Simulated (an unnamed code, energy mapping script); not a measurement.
# LiMnO2 in the alpha-NaFeO2 structure: energy mapping under PBEsol+U (3 eV)

Wanted: the magnetic order of LiMnO2 in the alpha-NaFeO2 structure, its couplings and an estimate of its ordering temperature, by PBEsol+U (3 eV).

Method: PBEsol with U = 3 eV on Mn d, ortho-atomic projectors; plane waves, U on orthogonalised atomic orbitals unless named otherwise, collinear spin, no spin–orbit coupling, in the unnamed code.

Report form: the programs' logs are mostly left out.

## (1) Set-up

It takes space group R-3m (No. 166, trigonal). The conventional cell has a = 2.964 Å, b = 2.964 Å, c = 14.259 Å, α = 90.00°, β = 90.00°, γ = 120.00°. Nearest to Li lie 6 O at 2.13 Å. Mn has 6 O at 2.04 Å nearest. O has 3 Mn at 2.04 Å and 3 Li at 2.13 Å nearest. alpha-NaFeO2 prototype, lattice guessed from radii. Farther neighbours and most contacts between anions are not listed.

This cell was built for the study (alpha-NaFeO2 prototype, lattice guessed from radii), not taken from an experiment; the compound need not form in this structure.

The cell was relaxed beforehand in the unnamed code under PBEsol with U = 4 eV on Mn d, ortho-atomic projectors, D3(BJ) dispersion, from parallel moments.

The U corrects the self-interaction that lets semilocal functionals spread d and f electrons too far. Its value here is typed, not computed.

## (2) Seed run in the crystal's own cell

A corrected shell can settle in several orbital fillings. One parallel run, with an occupation width a fifth wider than the orders use, therefore is to supply the occupation matrices. All orders start from them.

The input, input.yaml:

```yaml
crystal:
  lattice:
    - [1.482109535, 0.855680257, 4.75310889]
    - [-1.482109535, 0.855680257, 4.75310889]
    - [0.0, -1.71140876, 4.753100205]
  atoms:
    - { symbol: Li, position: [0.0, 0.0, 0.0] }
    - { symbol: Mn, position: [0.5, 0.5, 0.5], spin: 4.5 }
    - { symbol: O, position: [0.243890685, 0.243890685, 0.243890685] }
    - { symbol: O, position: [0.756109315, 0.756109315, 0.756109315] }
magnetization:
  spin_polarized: true
kpoints:
  mp_grid: { grid: [12, 12, 12] }
hamiltonian:
  xc: pbesol
  hubbard:
    sites: [{ species: Mn, l: d, u_eff: 3.0 }]
    projectors: ortho-atomic
scf:
  occupations: { method: fermi_dirac, width: 0.06 }
output:
  eigenvalues: true
```

On the command line:

```bash
dft run input.yaml --threads 4 --pin off --max-ram 8192MiB --backend cpu --events-out ev --progress --plain --runs-dir out
```

It took 44 s on 4 threads of Arm Neoverse V1, shared host; peak memory 2.1 GiB.

This step gave:

| Item | Value |
| --- | --- |
| final state | ferromagnetic |
| electrons in the corrected shells | 5.212 e |
| largest moment | 3.537 μB |

## (3) Order 1: parallel, cell A of 8 atoms

Each cell gets its own parallel run on the same mesh, so that most of the mesh error cancels in the differences.

The input, input.yaml:

```yaml
crystal:
  lattice:
    - [1.482109535, -2.567089017, -8.685e-06]
    - [1.482109535, 0.855680257, 4.75310889]
    - [-4.446328605, -2.567089017, -8.685e-06]
  atoms:
    - { symbol: Li, position: [0.5, 0.0, 0.5] }
    - { symbol: Li, position: [0.0, 0.0, 0.0] }
    - { symbol: Mn, position: [0.5, 0.5, 0.0], spin: 4.5 }
    - { symbol: Mn, position: [0.0, 0.5, 0.5], spin: 4.5 }
    - { symbol: O, position: [0.5, 0.731672055, 0.743890685] }
    - { symbol: O, position: [0.0, 0.731672055, 0.243890685] }
    - { symbol: O, position: [0.5, 0.268327945, 0.256109315] }
    - { symbol: O, position: [0.0, 0.268327945, 0.756109315] }
magnetization:
  spin_polarized: true
kpoints:
  mp_grid: { grid: [11, 7, 7] }
hamiltonian:
  xc: pbesol
  hubbard:
    sites:
      - { species: Mn, l: d, u_eff: 3.0 }
      - { site: 2, l: d, u_eff: 3.0, starting_ns: [{ spin: up, occupation_matrix: mn2_major }, { spin: down, occupation_matrix: mn2_minor }] }
      - { site: 3, l: d, u_eff: 3.0, starting_ns: [{ spin: up, occupation_matrix: mn2_major }, { spin: down, occupation_matrix: mn2_minor }] }
    projectors: ortho-atomic
    occupation_matrices:
      mn2_major:
        matrix:
          - [0.997, 0.0, 0.0, 0.0, 0.0]
          - [0.0, 0.865, 0.0, 0.0, 0.096]
          - [0.0, 0.0, 0.865, 0.096, 0.0]
          - [0.0, 0.0, 0.096, 0.926, 0.0]
          - [0.0, 0.096, 0.0, 0.0, 0.926]
      mn2_minor:
        matrix:
          - [0.068, 0.0, 0.0, 0.0, 0.0]
          - [0.0, 0.156, 0.0, 0.0, -0.069]
          - [0.0, 0.0, 0.156, -0.069, 0.0]
          - [0.0, 0.0, -0.069, 0.127, 0.0]
          - [0.0, -0.069, 0.0, 0.0, 0.127]
scf:
  occupations: { method: fermi_dirac, width: 0.05 }
output:
  eigenvalues: true
```

It took 33 s on 4 threads; peak memory 1.5 GiB; 2.1 min of CPU time.

Spin moment in the sphere by atom:

```csv
atom,spin moment in the sphere (μB)
Li1,0.01
Li2,0.01
Mn3,3.54
Mn4,3.54
O5,-0.03
O6,-0.03
O7,-0.03
O8,-0.03
```

The run ends ferromagnetic.

## (4) Order 2: compensated +−, cell A of 8 atoms

This order reverses 4 of the 6 neighbours at 2.96 Å, 4 of the 6 neighbours at 5.05 Å and 4 of the 6 neighbours at 5.13 Å, counted for an average magnetic atom.

input.yaml, as its differences from that of step 3:

```diff
@@ -9,3 +9,3 @@
     - { symbol: Mn, position: [0.5, 0.5, 0.0], spin: 4.5 }
-    - { symbol: Mn, position: [0.0, 0.5, 0.5], spin: 4.5 }
+    - { symbol: Mn, position: [0.0, 0.5, 0.5], spin: -4.5 }
     - { symbol: O, position: [0.5, 0.731672055, 0.743890685] }
@@ -24,3 +24,3 @@
       - { site: 2, l: d, u_eff: 3.0, starting_ns: [{ spin: up, occupation_matrix: mn2_major }, { spin: down, occupation_matrix: mn2_minor }] }
-      - { site: 3, l: d, u_eff: 3.0, starting_ns: [{ spin: up, occupation_matrix: mn2_major }, { spin: down, occupation_matrix: mn2_minor }] }
+      - { site: 3, l: d, u_eff: 3.0, starting_ns: [{ spin: up, occupation_matrix: mn2_minor }, { spin: down, occupation_matrix: mn2_major }] }
     projectors: ortho-atomic
```

Wall time 18 s (4 threads); peak memory 1.4 GiB; 71 s of CPU time.

Spin moment in the sphere by atom:

```csv
atom,spin moment in the sphere (μB)
Li1,0.00
Li2,0.00
Mn3,3.45
Mn4,-3.45
O5,-0.06
O6,0.06
O7,-0.06
O8,0.06
```

The run ends antiferromagnetic, 13.71 meV a magnetic atom below the parallel order of its cell, a difference that unlike orbital or electronic states can set, not exchange alone (energies taken at zero occupation width, not the printed F).

## (5) Order 3: parallel, cell B of 8 atoms

The parallel order again, as the reference for this cell.

This run holds the same structure in another cell (b 5.052 → 2.964 Å, c 5.134 → 9.659 Å, α 109.8 → 81.2°, β 90.0 → 81.2°, γ 90.0 → 60.0°).

The input, input.yaml:

```yaml
crystal:
  lattice:
    - [1.482109535, -2.567089017, -8.685e-06]
    - [2.96421907, 0.0, 0.0]
    - [1.482109535, -0.855728503, 9.506209095]
  atoms:
    - { symbol: Li, position: [0.0, 0.0, 0.0] }
    - { symbol: Li, position: [0.5, 0.5, 0.5] }
    - { symbol: Mn, position: [0.75, 0.75, 0.75], spin: 4.5 }
    - { symbol: Mn, position: [0.25, 0.25, 0.25], spin: 4.5 }
    - { symbol: O, position: [0.878054658, 0.878054658, 0.365836028] }
    - { symbol: O, position: [0.378054658, 0.378054658, 0.865836028] }
    - { symbol: O, position: [0.621945342, 0.621945342, 0.134163972] }
    - { symbol: O, position: [0.121945342, 0.121945342, 0.634163972] }
magnetization:
  spin_polarized: true
kpoints:
  mp_grid: { grid: [12, 12, 12] }
hamiltonian:
  xc: pbesol
  hubbard:
    sites:
      - { species: Mn, l: d, u_eff: 3.0 }
      - { site: 2, l: d, u_eff: 3.0, starting_ns: [{ spin: up, occupation_matrix: mn2_major }, { spin: down, occupation_matrix: mn2_minor }] }
      - { site: 3, l: d, u_eff: 3.0, starting_ns: [{ spin: up, occupation_matrix: mn2_major }, { spin: down, occupation_matrix: mn2_minor }] }
    projectors: ortho-atomic
    occupation_matrices:
      mn2_major:
        matrix:
          - [0.997, 0.0, 0.0, 0.0, 0.0]
          - [0.0, 0.865, 0.0, 0.0, 0.096]
          - [0.0, 0.0, 0.865, 0.096, 0.0]
          - [0.0, 0.0, 0.096, 0.926, 0.0]
          - [0.0, 0.096, 0.0, 0.0, 0.926]
      mn2_minor:
        matrix:
          - [0.068, 0.0, 0.0, 0.0, 0.0]
          - [0.0, 0.156, 0.0, 0.0, -0.069]
          - [0.0, 0.0, 0.156, -0.069, 0.0]
          - [0.0, 0.0, -0.069, 0.127, 0.0]
          - [0.0, -0.069, 0.0, 0.0, 0.127]
scf:
  occupations: { method: fermi_dirac, width: 0.05 }
output:
  eigenvalues: true
```

The job ended after 56 s (4 threads; peak memory 2.3 GiB).

The run ends ferromagnetic. For each magnetic atom its energy differs from the parallel run of the first cell by -0.10 meV, an error that one common reference would have brought in.

## (6) Compensated +− start in cell B (8 atoms)

This order reverses 0 of the 6 neighbours at 2.96 Å, 6 of the 6 neighbours at 5.05 Å and 0 of the 6 neighbours at 5.13 Å, counted for an average magnetic atom.

input.yaml, as its differences from that of step 5:

```diff
@@ -9,3 +9,3 @@
     - { symbol: Mn, position: [0.75, 0.75, 0.75], spin: 4.5 }
-    - { symbol: Mn, position: [0.25, 0.25, 0.25], spin: 4.5 }
+    - { symbol: Mn, position: [0.25, 0.25, 0.25], spin: -4.5 }
     - { symbol: O, position: [0.878054658, 0.878054658, 0.365836028] }
@@ -24,3 +24,3 @@
       - { site: 2, l: d, u_eff: 3.0, starting_ns: [{ spin: up, occupation_matrix: mn2_major }, { spin: down, occupation_matrix: mn2_minor }] }
-      - { site: 3, l: d, u_eff: 3.0, starting_ns: [{ spin: up, occupation_matrix: mn2_major }, { spin: down, occupation_matrix: mn2_minor }] }
+      - { site: 3, l: d, u_eff: 3.0, starting_ns: [{ spin: up, occupation_matrix: mn2_minor }, { spin: down, occupation_matrix: mn2_major }] }
     projectors: ortho-atomic
```

Elapsed: 31 s, on 4 threads; peak memory 2.1 GiB.

The run ends antiferromagnetic, 39.41 meV a magnetic atom above the parallel order of its cell, a difference that unlike orbital or electronic states can set, not exchange alone (energies taken at zero occupation width, not the printed F).

## (7) Run 5 (parallel; cell C, 8 atoms)

This run holds the same structure in another cell (b 2.964 → 5.052 Å, c 9.659 → 5.134 Å, α 81.2 → 99.8°, β 81.2 → 90.0°, γ 60.0 → 107.1°).

The input, input.yaml:

```yaml
crystal:
  lattice:
    - [2.96421907, 0.0, 0.0]
    - [-1.482109535, 0.855680257, 4.75310889]
    - [0.0, -5.134178034, -1.737e-05]
  atoms:
    - { symbol: Li, position: [0.5, 0.0, 0.5] }
    - { symbol: Li, position: [0.0, 0.0, 0.0] }
    - { symbol: Mn, position: [0.25, 0.5, 0.75], spin: 4.5 }
    - { symbol: Mn, position: [0.75, 0.5, 0.25], spin: 4.5 }
    - { symbol: O, position: [0.865836028, 0.731672055, 0.621945342] }
    - { symbol: O, position: [0.365836028, 0.731672055, 0.121945342] }
    - { symbol: O, position: [0.634163972, 0.268327945, 0.878054658] }
    - { symbol: O, position: [0.134163972, 0.268327945, 0.378054658] }
magnetization:
  spin_polarized: true
kpoints:
  mp_grid: { grid: [11, 11, 6] }
hamiltonian:
  xc: pbesol
  hubbard:
    sites:
      - { species: Mn, l: d, u_eff: 3.0 }
      - { site: 2, l: d, u_eff: 3.0, starting_ns: [{ spin: up, occupation_matrix: mn2_major }, { spin: down, occupation_matrix: mn2_minor }] }
      - { site: 3, l: d, u_eff: 3.0, starting_ns: [{ spin: up, occupation_matrix: mn2_major }, { spin: down, occupation_matrix: mn2_minor }] }
    projectors: ortho-atomic
    occupation_matrices:
      mn2_major:
        matrix:
          - [0.997, 0.0, 0.0, 0.0, 0.0]
          - [0.0, 0.865, 0.0, 0.0, 0.096]
          - [0.0, 0.0, 0.865, 0.096, 0.0]
          - [0.0, 0.0, 0.096, 0.926, 0.0]
          - [0.0, 0.096, 0.0, 0.0, 0.926]
      mn2_minor:
        matrix:
          - [0.068, 0.0, 0.0, 0.0, 0.0]
          - [0.0, 0.156, 0.0, 0.0, -0.069]
          - [0.0, 0.0, 0.156, -0.069, 0.0]
          - [0.0, 0.0, -0.069, 0.127, 0.0]
          - [0.0, -0.069, 0.0, 0.0, 0.127]
scf:
  occupations: { method: fermi_dirac, width: 0.05 }
output:
  eigenvalues: true
```

Elapsed: 24 s, on 4 threads; peak memory 1.2 GiB.

The run ends ferromagnetic. For each magnetic atom its energy differs from the parallel run of the first cell by -0.14 meV, an error that one common reference would have brought in.

## (8) Run 6 (compensated +−; cell C, 8 atoms)

This order reverses 4 of the 6 neighbours at 2.96 Å, 2 of the 6 neighbours at 5.05 Å and 4 of the 6 neighbours at 5.13 Å, counted for an average magnetic atom.

input.yaml, as its differences from that of step 7:

```diff
@@ -9,3 +9,3 @@
     - { symbol: Mn, position: [0.25, 0.5, 0.75], spin: 4.5 }
-    - { symbol: Mn, position: [0.75, 0.5, 0.25], spin: 4.5 }
+    - { symbol: Mn, position: [0.75, 0.5, 0.25], spin: -4.5 }
     - { symbol: O, position: [0.865836028, 0.731672055, 0.621945342] }
@@ -24,3 +24,3 @@
       - { site: 2, l: d, u_eff: 3.0, starting_ns: [{ spin: up, occupation_matrix: mn2_major }, { spin: down, occupation_matrix: mn2_minor }] }
-      - { site: 3, l: d, u_eff: 3.0, starting_ns: [{ spin: up, occupation_matrix: mn2_major }, { spin: down, occupation_matrix: mn2_minor }] }
+      - { site: 3, l: d, u_eff: 3.0, starting_ns: [{ spin: up, occupation_matrix: mn2_minor }, { spin: down, occupation_matrix: mn2_major }] }
     projectors: ortho-atomic
```

The job ended after 15 s (4 threads; peak memory 1.1 GiB).

The run ends antiferromagnetic, 10.50 meV a magnetic atom below the parallel order of its cell, a difference that unlike orbital or electronic states can set, not exchange alone (energies taken at zero occupation width, not the printed F).

## (9) Parallel start in cell D (12 atoms)

The input, input.yaml:

```yaml
crystal:
  lattice:
    - [-1.482109535, 2.567089017, 8.685e-06]
    - [-1.482109535, -0.855680257, -4.75310889]
    - [-4.446328605, -4.278497777, 4.75309152]
  atoms:
    - { symbol: Li, position: [0.333333333, 0.666666667, 0.666666667] }
    - { symbol: Li, position: [0.666666667, 0.333333333, 0.333333333] }
    - { symbol: Li, position: [0.0, 0.0, 0.0] }
    - { symbol: Mn, position: [0.5, 0.5, 0.0], spin: 4.5 }
    - { symbol: Mn, position: [0.833333333, 0.166666667, 0.666666667], spin: 4.5 }
    - { symbol: Mn, position: [0.166666667, 0.833333333, 0.333333333], spin: 4.5 }
    - { symbol: O, position: [0.414630228, 0.097588402, 0.829260457] }
    - { symbol: O, position: [0.747963562, 0.764255068, 0.495927123] }
    - { symbol: O, position: [0.081296895, 0.430921735, 0.16259379] }
    - { symbol: O, position: [0.585369772, 0.902411598, 0.170739543] }
    - { symbol: O, position: [0.918703105, 0.569078265, 0.83740621] }
    - { symbol: O, position: [0.252036438, 0.235744932, 0.504072877] }
magnetization:
  spin_polarized: true
kpoints:
  mp_grid: { grid: [11, 7, 11] }
hamiltonian:
  xc: pbesol
  hubbard:
    sites:
      - { species: Mn, l: d, u_eff: 3.0 }
      - { site: 3, l: d, u_eff: 3.0, starting_ns: [{ spin: up, occupation_matrix: mn2_major }, { spin: down, occupation_matrix: mn2_minor }] }
      - { site: 4, l: d, u_eff: 3.0, starting_ns: [{ spin: up, occupation_matrix: mn2_major }, { spin: down, occupation_matrix: mn2_minor }] }
      - { site: 5, l: d, u_eff: 3.0, starting_ns: [{ spin: up, occupation_matrix: mn2_major }, { spin: down, occupation_matrix: mn2_minor }] }
    projectors: ortho-atomic
    occupation_matrices:
      mn2_major:
        matrix:
          - [0.997, 0.0, 0.0, 0.0, 0.0]
          - [0.0, 0.865, 0.0, 0.0, 0.096]
          - [0.0, 0.0, 0.865, 0.096, 0.0]
          - [0.0, 0.0, 0.096, 0.926, 0.0]
          - [0.0, 0.096, 0.0, 0.0, 0.926]
      mn2_minor:
        matrix:
          - [0.068, 0.0, 0.0, 0.0, 0.0]
          - [0.0, 0.156, 0.0, 0.0, -0.069]
          - [0.0, 0.0, 0.156, -0.069, 0.0]
          - [0.0, 0.0, -0.069, 0.127, 0.0]
          - [0.0, -0.069, 0.0, 0.0, 0.127]
scf:
  occupations: { method: fermi_dirac, width: 0.05 }
output:
  eigenvalues: true
```

The job ended after 2.3 min (4 threads; peak memory 4.2 GiB).

The run ends ferromagnetic. For each magnetic atom its energy differs from the parallel run of the first cell by 0.15 meV, an error that one common reference would have brought in.

## (10) Order 8: uncompensated ++−, cell D of 12 atoms

This order reverses 2.67 of the 6 neighbours at 2.96 Å, 2.67 of the 6 neighbours at 5.05 Å and 4 of the 6 neighbours at 5.13 Å, counted for an average magnetic atom.

input.yaml, as its differences from that of step 9:

```diff
@@ -11,3 +11,3 @@
     - { symbol: Mn, position: [0.833333333, 0.166666667, 0.666666667], spin: 4.5 }
-    - { symbol: Mn, position: [0.166666667, 0.833333333, 0.333333333], spin: 4.5 }
+    - { symbol: Mn, position: [0.166666667, 0.833333333, 0.333333333], spin: -4.5 }
     - { symbol: O, position: [0.414630228, 0.097588402, 0.829260457] }
@@ -29,3 +29,3 @@
       - { site: 4, l: d, u_eff: 3.0, starting_ns: [{ spin: up, occupation_matrix: mn2_major }, { spin: down, occupation_matrix: mn2_minor }] }
-      - { site: 5, l: d, u_eff: 3.0, starting_ns: [{ spin: up, occupation_matrix: mn2_major }, { spin: down, occupation_matrix: mn2_minor }] }
+      - { site: 5, l: d, u_eff: 3.0, starting_ns: [{ spin: up, occupation_matrix: mn2_minor }, { spin: down, occupation_matrix: mn2_major }] }
     projectors: ortho-atomic
```

It took 3.6 min on 4 threads; peak memory 4.3 GiB; 14 min of CPU time.

The run ends ferrimagnetic, 14.77 meV a magnetic atom above the parallel order of its cell, a difference that unlike orbital or electronic states can set, not exchange alone (energies taken at zero occupation width, not the printed F).

## (11) From energies to couplings

Each energy difference is a sum of couplings weighted by the pairs that the order reverses. A few near shells are fitted to the differences by least squares. Energies are those extrapolated to zero occupation width, not the free energies F.

The orders side by side; each is measured from the parallel order in the same cell and on the same mesh:

```csv
order,atoms,energy (meV a magnetic atom),moments (μB),moments kept as typed,"opposed neighbours at 2.96, 5.05, 5.13 Å"
parallel in cell A,8,0.00,3.54,yes,"0, 0, 0"
compensated +− in cell A,8,-13.71,3.45,yes,"4, 4, 4"
parallel in cell B,8,0.00,3.54,yes,"0, 0, 0"
compensated +− in cell B,8,39.41,3.53,yes,"0, 6, 0"
parallel in cell C,8,0.00,3.54,yes,"0, 0, 0"
compensated +− in cell C,8,-10.50,3.44,yes,"4, 2, 4"
parallel in cell D,12,0.00,3.54,yes,"0, 0, 0"
uncompensated ++− in cell D,12,14.77,3.42 to 3.48,yes,"2.67, 2.67, 4"
```

Couplings from the energies, with E = −Σ J e·e over ordered pairs:

```csv
pair,distance (Å),neighbours,J (meV)
Mn–Mn,2.96,6,-10.8
Mn–Mn,5.05,6,3.07
Mn–Mn,5.13,6,7.03
```

## (12) Outcome

```
couplings : not to be trusted
```

**Reading.** Between the runs the occupations of the corrected shell change by more than 0.2 electrons in one orbital, or the parallel runs differ in their moments. Whether a run was caught in another orbital state or the shell answers to the reversal itself, the energy differences hold more than the exchange of fixed moments, so a Heisenberg reading is in doubt. The cell was built from a prototype and relaxed; a distortion that needs a larger cell, or another structure that the compound may prefer, is not captured.

[Logs and program files are shortened in this print: banners, set-up blocks, solver, clock and traceback lines can be left out without a mark of their own.]

[Logs are printed without paths, hosts, clocks, repeated set-up lines and the standing remarks that a program may print on its own settings, such as how far it seeks lower states.]

[Hosts, paths, dates, database ids (printed as entryN), source tags and the programs' standing remarks are cut or masked in the printed files.]

[Where a cell is said to come from a database of computed structures, the database is the Materials Project.]
